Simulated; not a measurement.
# SrHfO3 (model cell, started as cubic perovskite with Hf in the octahedra): phonons and vibrational spectra

Task: relax SrHfO3 (model cell, started as cubic perovskite with Hf in the octahedra), then find its harmonic phonons.

Method: DFT PBEsol, scalar-relativistic, plane waves, PAW; PAW set soft_1.

Report form: the programs' logs are mostly left out.

The structure was built from a prototype and need not be the compound's stable phase.

## 1. The structure

It takes space group Pm-3m (No. 221, cubic). The conventional cell has a = 4.136 Å, b = 4.136 Å, c = 4.136 Å, α = 90.00°, β = 90.00°, γ = 90.00°. Sr has 12 O at 2.92 Å nearest. Hf has 6 O at 2.07 Å nearest. Nearest to O lie 2 Hf at 2.07 Å and 4 Sr at 2.92 Å. Farther neighbours and most contacts between anions are not listed.

## 2. Bringing the structure to rest

The cell and atoms are relaxed, since residual forces and stress would shift the frequencies.

Input file input.yaml:

```yaml
crystal:
  lattice:
    - [4.1356, 0.0, 0.0]
    - [0.0, 4.1356, 0.0]
    - [0.0, 0.0, 4.1356]
  atoms:
    - { symbol: Sr, position: [0.0, 0.0, 0.0] }
    - { symbol: Hf, position: [0.5, 0.5, 0.5] }
    - { symbol: O, position: [0.5, 0.5, 0.0] }
    - { symbol: O, position: [0.5, 0.0, 0.5] }
    - { symbol: O, position: [0.0, 0.5, 0.5] }
kpoints:
  mp_grid: { grid: [6, 6, 6] }
hamiltonian:
  xc: pbesol
  pseudopotentials: { kind: paw, paw: { folder: soft_1 }, xc_functional: pbe }
scf:
  occupations: { method: gaussian, width: 0.02 }
output:
  forces: true
  stress: true
  eigenvalues: true
  write_density: true
  write_potential: true
  elf: true
  volumetric_format: npy
relax:
  adjacent_minimum: "off"
  f_tol: 0.005
  max_steps: 80
  cell: { stress_tol: 0.05 }
```

The run is started by

```
$ dft run input.yaml --threads 4 --pin off --max-ram 16384MiB --backend cpu --events-out ev --progress --plain --runs-dir out
```

Run time: 7.2 s. Hardware: 4 threads of Arm Neoverse V1, shared host; peak memory 0.41 GiB.

The steps of the relaxation:

| step | energy less that of the first step (eV) | largest force component (eV/Å) | pressure (GPa) | volume (Å³) |
| --- | --- | --- | --- | --- |
| 1 | 0.0000 | 0.0000 | -3.49 | 70.73 |
| 2 | -0.0182 | 0.0000 | 1.47 | 68.70 |
| 3 | -0.0194 | 0.0000 | -0.05 | 69.29 |
| 4* | -0.0164 | 0.0000 | -0.13 | 69.29 |
| 5 | -0.0165 | 0.0000 | 0.00 | 69.24 |
| 6* | -0.0165 | 0.0000 | 0.00 | 69.24 |

Relaxation steps marked * repeat the geometry before them on a plane-wave basis chosen anew for their cell, so energy and pressure can jump there.

Forces are held to the 48 operations that the run works with; a distortion that breaks them can't arise in this run.

| conventional cell, symmetrised | before | after | change |
| --- | --- | --- | --- |
| a (Å) | 4.136 | 4.106 | -0.7 % |
| b (Å) | 4.136 | 4.106 | -0.7 % |
| c (Å) | 4.136 | 4.106 | -0.7 % |
| volume (Å³/atom) | 14.15 | 13.85 | -2.1 % |

Numbers from this step:

```
pressure           : -0.004231 GPa
gap on the k-mesh  : 3.724 eV
volume per atom    : 13.85 Å³
direct gap on mesh : 3.900 eV
```

Electrostatic potential energy in the ac plane at fractional y = 0.500, with atoms of Hf and O within 0.2 Å of it. With pseudopotentials it is smooth inside the atoms' cores, unlike the true potential.

Ten even steps from '_' (-29 eV) to '@' (15 eV), each cell a mean:
```
@@@@@@@@@@==____..**@@@@@@@@
@@@@@@@@@@##--::++%%@@@@@@@@
@@@@@@@@@@%%####%%%%@@@@@@@@
@@@@@@@@%%##++++**##%%@@@@@@
++##@@%%**--::..::==##%%%%**
__::####==::::--..::**%%++..
____++##--..==++--..++##::__
__..++##==..--==::::++##--__
--++%%%%++--....::--##%%##==
%%@@@@@@##++==--==**%%@@@@@@
@@@@@@@@@@%%######%%@@@@@@@@
@@@@@@@@@@%%++++##@@@@@@@@@@
@@@@@@@@@@++..__::##@@@@@@@@
@@@@@@@@%%--______++@@@@@@@@
```
Columns run along a (4.1 Å; values clipped at the 3rd and 97th percentile), rows up along c (4.1 Å). Atoms in or near the plane, at fractional coordinates: Hf at (0.50, 0.50), O at (0.50, 0.00), O at (0.00, 0.50).

ELF in the ac plane at fractional y = 0.500, with atoms of Hf and O within 0.2 Å of it. It is the smooth field of the valence electrons, not physical close to the nuclei.

Ten even steps from '0' (0.02) to '9' (0.85), each cell a mean:
```
00148976897300
00026899985100
32102455431013
76310123210157
99722588741389
79833899972498
47835999983596
68834899982597
99722689851489
88510245320268
53101233321024
11015788873101
00138987996200
00158964797300
```
Columns run along a (4.1 Å), rows up along c (4.1 Å). Atoms in or near the plane, at fractional coordinates: Hf at (0.50, 0.50), O at (0.50, 0.00), O at (0.00, 0.50).

Valence density in the ac plane at fractional y = 0.500, with atoms of Hf and O within 0.2 Å of it. It is the smooth field of the valence electrons, not physical close to the nuclei.

Values in e/Å³, 14 rows by 14 columns, each cell a mean:
```
 0  0  0  0  1  2  5  6  4  1  0  0  0  0
 0  0  0  0  0  1  2  3  2  1  0  0  0  0
 0  0  0  0  0  0  1  1  1  0  0  0  0  0
 0  0  0  0  0  0  1  1  1  0  0  0  0  0
 2  1  1  0  1  1  5  6  3  1  0  0  1  1
 5  3  1  1  1  5 17 23 12  3  1  1  2  4
 8  5  2  1  2  9 36 49 23  6  1  1  3  6
 6  4  1  1  1  7 27 36 17  5  1  1  2  5
 2  2  1  0  1  2  7  9  5  1  0  0  1  2
 1  1  0  0  0  1  1  2  1  1  0  0  0  1
 0  0  0  0  0  0  1  1  1  0  0  0  0  0
 0  0  0  0  0  1  1  2  1  1  0  0  0  0
 0  0  0  0  1  2  4  5  3  1  0  0  0  0
 0  0  0  0  1  2  6  8  5  2  0  0  0  0
```
Columns run along a (4.1 Å), rows up along c (4.1 Å). Atoms in or near the plane, at fractional coordinates: Hf at (0.50, 0.50), O at (0.50, 0.00), O at (0.00, 0.50).

In this step the volume went from 14.15 to 13.85 Å³/atom.

## 3. Tight relaxation

Phonons need a cell at rest on their own settings, so the relaxation is repeated with tight tolerances on forces and stress on the k mesh and occupations of the first response run.

Input file input.yaml:

```yaml
crystal:
  lattice:
    - [4.1062890954, 0.0, 0.0]
    - [0.0, 4.1062890954, 0.0]
    - [0.0, 0.0, 4.1062890954]
  atoms:
    - { symbol: Sr, position: [0.0, 0.0, 0.0] }
    - { symbol: Hf, position: [0.5, 0.5, 0.5] }
    - { symbol: O, position: [0.5, 0.5, 0.0] }
    - { symbol: O, position: [0.5, 0.0, 0.5] }
    - { symbol: O, position: [0.0, 0.5, 0.5] }
kpoints:
  mp_grid: { grid: [8, 8, 8] }
hamiltonian:
  xc: pbesol
  pseudopotentials: { kind: paw, paw: { folder: soft_1 }, xc_functional: pbe }
scf:
  occupations: { method: fixed }
output:
  forces: true
  stress: true
  eigenvalues: true
relax:
  adjacent_minimum: "off"
  f_tol: 0.001
  max_steps: 60
  cell: { stress_tol: 0.01 }
```

It took 3.8 s on 4 threads; peak memory 0.42 GiB; 14 s of CPU time.

Little changed from the start: no atom moved by 0.005 Å and no cell edge by 0.1 %.

Numbers from this step:

* pressure: -0.006327 GPa

The forces vanish by symmetry and the pressure is -0.006 GPa, within the tolerances set. The cell now holds 13.85 Å³/atom.

## 4. Modes at Γ

The zone centre comes first: it holds the modes that light can see, as far as symmetry allows. The response to a homogeneous field gives the Born charges and the dielectric tensor.

Edit input.yaml of step 3 so:

```diff
@@ -19,9 +19,6 @@
 output:
-  forces: true
-  stress: true
   eigenvalues: true
-relax:
-  adjacent_minimum: "off"
-  f_tol: 0.001
-  max_steps: 60
-  cell: { stress_tol: 0.01 }
+phonons:
+  method: dfpt
+  dielectric: true
+  rigid_motions: translations
```

Elapsed: 90 s, on 4 threads; peak memory 1.7 GiB.

This step gave:

| Quantity | Value |
| --- | --- |
| sum-rule residual before enforcement | 8.45e-5 eV/Å² |
| miss of the charge sum rule | 5.04e-5 e |
| point group | m-3m |
| highest optical mode at the zone centre (no LO-TO term) | 587.7 cm⁻¹ |
| lowest optical zone-centre mode | -58.75 cm⁻¹ |
| mean high-frequency dielectric constant | 4.472 |
| largest Born charge (third of the trace) | 5.767 e |
| top of the zone-centre spectrum with the field | 751.5 cm⁻¹ |

Without the LO-TO term. Patterns of degenerate modes are one choice out of their space. Modes at Γ, with each element's share of the kinetic energy (negative means imaginary):

| mode | frequency (cm⁻¹) | symmetry | Sr % | Hf % | O % |
| --- | --- | --- | --- | --- | --- |
| 1 | -58.8 | T1u | 54 | 4 | 43 |
| 2 | -58.8 | T1u | 54 | 4 | 43 |
| 3 | -58.8 | T1u | 54 | 4 | 43 |
| 4 | 0.0 | acoustic | 28 | 57 | 15 |
| 5 | 0.0 | acoustic | 28 | 57 | 15 |
| 6 | 0.0 | acoustic | 28 | 57 | 15 |
| 7 | 120.2 | T2u | 0 | 0 | 100 |
| 8 | 120.2 | T2u | 0 | 0 | 100 |
| 9 | 120.2 | T2u | 0 | 0 | 100 |
| 10 | 179.5 | T1u | 18 | 38 | 44 |
| 11 | 179.5 | T1u | 18 | 38 | 44 |
| 12 | 179.5 | T1u | 18 | 38 | 44 |
| 13 | 587.7 | T1u | 0 | 2 | 98 |
| 14 | 587.7 | T1u | 0 | 2 | 98 |
| 15 | 587.7 | T1u | 0 | 2 | 98 |

Displacements in mode 2 (-58.8 cm⁻¹), the largest set to 1:
```
Sr1  0.00 -0.33  0.71
Hf2  0.00  0.06 -0.13
O3   0.00  0.47 -0.45
O4   0.00  0.21 -1.00
O5   0.00  0.47 -1.00
```

Displacements in mode 14 (587.7 cm⁻¹), the largest set to 1:
```
Sr1  0.00  0.00 -0.01
Hf2  0.00 -0.01 -0.04
O3   0.00 -0.07  1.00
O4   0.00  0.33 -0.22
O5   0.00 -0.07 -0.22
```

Optical modes at the zone centre, without and with the macroscopic field of the longitudinal modes; each column is sorted by frequency, so a row need not hold one and the same mode. Modes with and without the field, by row:

| rank among optical modes | no field (cm⁻¹) | q along (1, 0, 0) (cm⁻¹) |
| --- | --- | --- |
| 1 | -58.8 | -58.8 |
| 2 | -58.8 | -58.8 |
| 3 | -58.8 | 112.3 |
| 4 | 120.2 | 120.2 |
| 5 | 120.2 | 120.2 |
| 6 | 120.2 | 120.2 |
| 7 | 179.5 | 179.5 |
| 8 | 179.5 | 179.5 |
| 9 | 179.5 | 348.1 |
| 10 | 587.7 | 587.7 |
| 11 | 587.7 | 587.7 |
| 12 | 587.7 | 751.5 |

Born charge (rows field, columns displacement) (e), principal values of the symmetric part by kind of site:

| atom | atoms with these values | low | middle | high | mean |
| --- | --- | --- | --- | --- | --- |
| Sr1 | 1 | 2.59 | 2.59 | 2.59 | 2.59 |
| Hf2 | 1 | 5.77 | 5.77 | 5.77 | 5.77 |
| O3 | 3 | -4.64 | -1.86 | -1.86 | -2.79 |

In full for O3:

```
-1.86  0.00  0.00
 0.00 -1.86  0.00
 0.00  0.00 -4.64
```

High-frequency dielectric tensor:

```
4.47 0.00 0.00
0.00 4.47 0.00
0.00 0.00 4.47
```

Transverse modes; imaginary modes are left out. Lines of the infrared spectrum (strongest = 100):

| position (cm⁻¹) | label | relative intensity |
| --- | --- | --- |
| 120 | T2u | 0.0 |
| 180 | T1u | 56 |
| 588 | T1u | 100 |

Before it was imposed, the acoustic sum rule was missed by 8.5e-5 eV/Å² and the charge sum rule by 5.0e-5 e. Small misses are needed for a sound result but don't prove that mesh and cutoff are converged. The lowest optical mode is imaginary, 58.8i cm⁻¹, so the energy falls along it.

## 5. Phonons on a q mesh

Stability and thermal properties need the whole zone. Linear response on a 4×4×4 q mesh gives force constants as far as a supercell of that size would, and the tensors from the zone-centre run are typed in so that the long-range dipole term is interpolated apart.

input.yaml, the sections that differ from step 4:

```yaml
phonons:
  method: dfpt
  qmesh: [4, 4, 4]
  temperatures: { t_max: 1000, t_step: 50 }
  qpath:
    path:
      - [[0.0, 0.0, 0.0], [0.0, 0.5, 0.0], [0.5, 0.5, 0.0], [0.0, 0.0, 0.0], [0.5, 0.5, 0.5], [0.0, 0.5, 0.0]]
      - [[0.5, 0.5, 0.5], [0.5, 0.5, 0.0]]
    npoints: 10
  non_analytic_term:
    high_frequency_dielectric_tensor: [[4.4716, 0.0, 0.0], [0.0, 4.4716, 0.0], [0.0, 0.0, 4.4716]]
    born_effective_charges:
      - { species: Sr, tensor: [[2.5895, 0.0, 0.0], [0.0, 2.5895, 0.0], [0.0, 0.0, 2.5895]] }
      - { species: Hf, tensor: [[5.7673, 0.0, 0.0], [0.0, 5.7673, 0.0], [0.0, 0.0, 5.7673]] }
      - { species: O, tensor: [[-1.8567, 0.0, 0.0], [0.0, -1.8567, 0.0], [0.0, 0.0, -4.6434]] }
      - { species: O, tensor: [[-1.8567, 0.0, 0.0], [0.0, -4.6434, 0.0], [0.0, 0.0, -1.8567]] }
      - { species: O, tensor: [[-4.6434, 0.0, 0.0], [0.0, -1.8567, 0.0], [0.0, 0.0, -1.8567]] }
    source: "zone-centre run at this cell"
# crystal, kpoints, hamiltonian, scf, output: as in step 4
```

Run time: 18 min. Hardware: 4 threads; peak memory 2.9 GiB.

This step gave:

- sum-rule residual before enforcement: 8.73e-5 eV/Å²
- lowest frequency on the path: -175.8 cm⁻¹
- highest frequency on the path or at a solved wavevector: 866.0 cm⁻¹
- lowest mode on the q mesh (acoustic modes at Γ apart): -175.8 cm⁻¹

Frequencies (cm⁻¹) solved at each irreducible wavevector; negative means imaginary. Frequencies by wavevector, by row:

| q in reciprocal lattice units | star | mode 1 | mode 2 | mode 3 | mode 4 | mode 13 | mode 14 | mode 15 |
| --- | --- | --- | --- | --- | --- | --- | --- | --- |
| 0 0 0 | 1 | -58.8 | -58.8 | -58.8 | 0 | 587.7 | 587.7 | 587.7 |
| 0 0 0.25 | 6 | -14.2 | -14.2 | 51.6 | 51.6 | 583.8 | 583.8 | 777.6 |
| 0 0 -0.5 | 3 | 46.2 | 46.2 | 64.8 | 64.8 | 579.6 | 579.6 | 798.2 |
| 0 0.25 0.25 | 12 | -61 | 38.9 | 39.1 | 84.8 | 580 | 624.3 | 798.7 |
| 0 0.25 -0.5 | 12 | -85.8 | 43 | 55.9 | 61.7 | 575.9 | 631 | 818.4 |
| 0 -0.5 -0.5 | 3 | -163.6 | -19.4 | -19.4 | 64 | 571.8 | 649.8 | 838.4 |
| 0.25 0.25 0.25 | 8 | -70.5 | -39.1 | -39.1 | 66.4 | 620.2 | 620.2 | 817.4 |
| 0.25 0.25 -0.5 | 12 | -108.3 | -67.7 | -17.5 | 58 | 616 | 632.6 | 835.2 |
| 0.25 -0.5 -0.5 | 6 | -169.7 | -93.2 | -93.2 | 67.4 | 618.5 | 645.1 | 852 |
| -0.5 -0.5 -0.5 | 1 | -175.8 | -175.8 | -175.8 | 68.3 | 640.4 | 640.4 | 866 |

Interpolated from a 4×4×4 q mesh, with the LO-TO term (at Γ the limit along the path; where Γ stands inside the path, tables give the limit on arrival). The phonon branches at the labelled points (cm⁻¹):

| point | branch 1 | branch 2 | branch 3 | branch 4 | branch 12 | branch 13 | branch 14 | branch 15 |
| --- | --- | --- | --- | --- | --- | --- | --- | --- |
| Γ | -59 | -59 | 0 | 0 | 348 | 588 | 588 | 752 |
| halfway | -14 | -14 | 52 | 52 | 361 | 584 | 584 | 778 |
| X | 46 | 46 | 65 | 65 | 372 | 580 | 580 | 798 |
| halfway | -86 | 43 | 56 | 62 | 379 | 576 | 631 | 818 |
| M | -164 | -19 | -19 | 64 | 387 | 572 | 650 | 838 |
| halfway | -61 | 39 | 39 | 85 | 370 | 580 | 624 | 799 |
| Γ | -59 | -59 | 0 | 0 | 348 | 588 | 588 | 752 |
| halfway | -70 | -39 | -39 | 66 | 371 | 620 | 620 | 817 |
| R | -176 | -176 | -176 | 68 | 366 | 640 | 640 | 866 |
| halfway | -108 | -68 | -18 | 58 | 375 | 616 | 633 | 835 |
| X | 46 | 46 | 65 | 65 | 372 | 580 | 580 | 798 |
| jump to R | -176 | -176 | -176 | 68 | 366 | 640 | 640 | 866 |
| halfway | -170 | -93 | -93 | 67 | 376 | 618 | 645 | 852 |
| M | -164 | -19 | -19 | 64 | 387 | 572 | 650 | 838 |

Tetrahedra on a 16×16×16 mesh, mean over bins of 10 cm-1. Interpolated from a 4×4×4 q mesh. Table of phonon density of states by wavenumber; read off at these points:

| wavenumber (cm⁻¹) | phonon density of states (1/cm⁻¹/cell) |
| --- | --- |
| -175 | 0.00111 |
| -145 | 0.00847 |
| -115 | 0.00764 |
| -95 | 0.00786 |
| -65 | 0.00741 |
| -35 | 0.0163 |
| -5 | 0.0106 |
| 25 | 0.0155 |
| 45 | 0.0307 |
| 65 | 0.0836 |
| 75 | 0.0468 |
| 105 | 0.0363 |
| 135 | 0.0225 |
| 165 | 0.0337 |
| 195 | 0.0247 |
| 215 | 0.0301 |
| 235 | 0.0601 |
| 245 | 0.0158 |
| 275 | 0.0149 |
| 305 | 0.0183 |
| 335 | 0.0105 |
| 355 | 0.0106 |
| 375 | 0.0644 |
| 385 | 0.0117 |
| 415 | 0 |
| 445 | 0 |
| 475 | 0 |
| 495 | 0 |
| 525 | 0 |
| 555 | 0 |
| 585 | 0.0420 |
| 615 | 0.0213 |
| 645 | 0.0220 |
| 665 | 0 |
| 695 | 1.0e-5 |
| 725 | 1.0e-5 |
| 755 | 0.00125 |
| 785 | 0.0059 |
| 805 | 0.0140 |
| 835 | 0.0164 |
| 865 | 0.00152 |

The partial phonon density of states has structure finer than the step of the table below, so its rows give means over 25 cm⁻¹, whole bins alone (the curve runs from -183 to 901 cm⁻¹). Peaks (cm⁻¹: height): Hf 75.8: 0.0137, 109.9: 0.0157, 150.8: 0.0170, 232.7: 0.0199, 375.9: 0.00337; O -67.4: 0.0111, 157.6: 0.0158, 232.7: 0.0236, 375.9: 0.0366, 587.3: 0.0311, 635.0: 0.0265, 832.8: 0.0145; Sr -26.5: 0.0104, 62.2: 0.0432.

Phonopy on the run's constants, 13x13x13 mesh, Gaussian sigma 7.7 cm-1. Interpolated from a 4×4×4 q mesh. Table of partial phonon density of states by wavenumber; means over each step; values in 1/cm⁻¹/cell:

| wavenumber (cm⁻¹) | Hf | O | Sr |
| --- | --- | --- | --- |
| -150 | 3.9e-5 | 0.00801 | 2.1e-5 |
| -125 | 1.1e-4 | 0.00899 | 1.3e-4 |
| -100 | 1.0e-4 | 0.00526 | 1.8e-4 |
| -75 | 1.5e-4 | 0.00831 | 0.00177 |
| -50 | 2.0e-4 | 0.00606 | 0.00548 |
| -25 | 2.0e-4 | 0.00317 | 0.00961 |
| 0 | 2.1e-4 | 0.00172 | 0.00614 |
| 25 | 9.3e-4 | 0.00335 | 0.0141 |
| 50 | 0.00463 | 0.00621 | 0.0322 |
| 75 | 0.0122 | 0.0120 | 0.0250 |
| 100 | 0.0133 | 0.0124 | 0.00943 |
| 125 | 0.0121 | 0.0111 | 0.00365 |
| 150 | 0.0156 | 0.0144 | 0.00113 |
| 175 | 0.0137 | 0.0129 | 0.00130 |
| 200 | 0.0120 | 0.0122 | 0.00173 |
| 225 | 0.0171 | 0.0191 | 0.00210 |
| 250 | 0.00660 | 0.0144 | 0.00153 |
| 275 | 0.00231 | 0.0113 | 0.00137 |
| 300 | 0.00264 | 0.0134 | 0.00146 |
| 325 | 8.9e-4 | 0.0110 | 7.6e-4 |
| 350 | 7.6e-4 | 0.0120 | 3.9e-4 |
| 375 | 0.00256 | 0.0282 | 4.4e-4 |
| 400 | 2.2e-4 | 0.00333 | 3.6e-5 |
| 425 | 0 | 1.7e-6 | 0 |
| 450 | 0 | 0 | 0 |
| 475 | 0 | 0 | 0 |
| 500 | 0 | 0 | 0 |
| 525 | 0 | 0 | 0 |
| 550 | 9.2e-6 | 4.5e-4 | 0 |
| 575 | 3.4e-4 | 0.0169 | 4.2e-6 |
| 600 | 3.9e-4 | 0.0255 | 6.7e-6 |
| 625 | 1.6e-4 | 0.0237 | 0 |
| 650 | 3.0e-5 | 0.0125 | 0 |
| 675 | 0 | 1.4e-4 | 0 |
| 700 | 0 | 0 | 0 |
| 725 | 4.0e-8 | 6.6e-6 | 0 |
| 750 | 4.9e-5 | 9.9e-4 | 1.0e-5 |
| 775 | 1.4e-4 | 0.00441 | 3.2e-5 |
| 800 | 1.7e-4 | 0.0110 | 4.8e-5 |
| 825 | 1.4e-4 | 0.0140 | 2.4e-5 |
| 850 | 5.2e-5 | 0.00804 | 2.6e-6 |
| 875 | 4.0e-6 | 9.0e-4 | 0 |

Symmetry leaves 10 wavevectors to solve. The lowest mode among them, the acoustic zeros apart, lies at q = (-0.5, -0.5, -0.5) and is imaginary, 175.8i cm⁻¹, so the energy falls along it.

## 6. Results

* space group after relaxation (within 0.01 Å): Pm-3m
* volume per atom: 13.8 Å³
* gap on the k-mesh: 3.72 eV
* highest optical mode at the zone centre (no LO-TO term): 588 cm⁻¹
* top of the zone-centre spectrum with the field: 752 cm⁻¹
* lowest optical zone-centre mode: -58.8 cm⁻¹
* mean high-frequency dielectric constant: 4.47
* largest Born charge (third of the trace): 5.77 e
* lowest mode on the q mesh (acoustic modes at Γ apart): -176 cm⁻¹
* highest frequency on the path or at a solved wavevector: 866 cm⁻¹
* imaginary modes on the 4×4×4 q mesh: yes

**Reading.** Modes are clearly imaginary (beyond 10i cm⁻¹) at 9 of the 10 irreducible wavevectors, most at q = (-0.5, -0.5, -0.5) (175.8i cm⁻¹), so this structure is not a minimum of the energy. Without the field, the optical modes at Γ span -59 to 588 cm⁻¹ (negative means imaginary). The highest mode in this list at Γ, 587.7 cm⁻¹, is mostly motion of O (98 % of the kinetic energy). With the macroscopic field of the longitudinal modes the top of the zone-centre spectrum lies at 752 cm⁻¹, against 588 cm⁻¹ without it. Among the real modes, the strongest infrared line is at 588 cm⁻¹. Spin-orbit coupling is left out, which can matter for the heavy elements here. The PAW files were made for PBE and serve the other functionals too. The starting cell was built on a prototype and not taken from a measurement, so the phase need not exist. These are harmonic frequencies at zero temperature: anharmonic shifts, linewidths and thermal expansion are left out.

[Logs are printed without paths, hosts, clocks, repeated set-up lines and the standing remarks that a program may print on its own settings, such as how far it seeks lower states.]

[Hosts, paths, dates, database ids (printed as entryN), source tags and the programs' standing remarks are cut or masked in the printed files.]
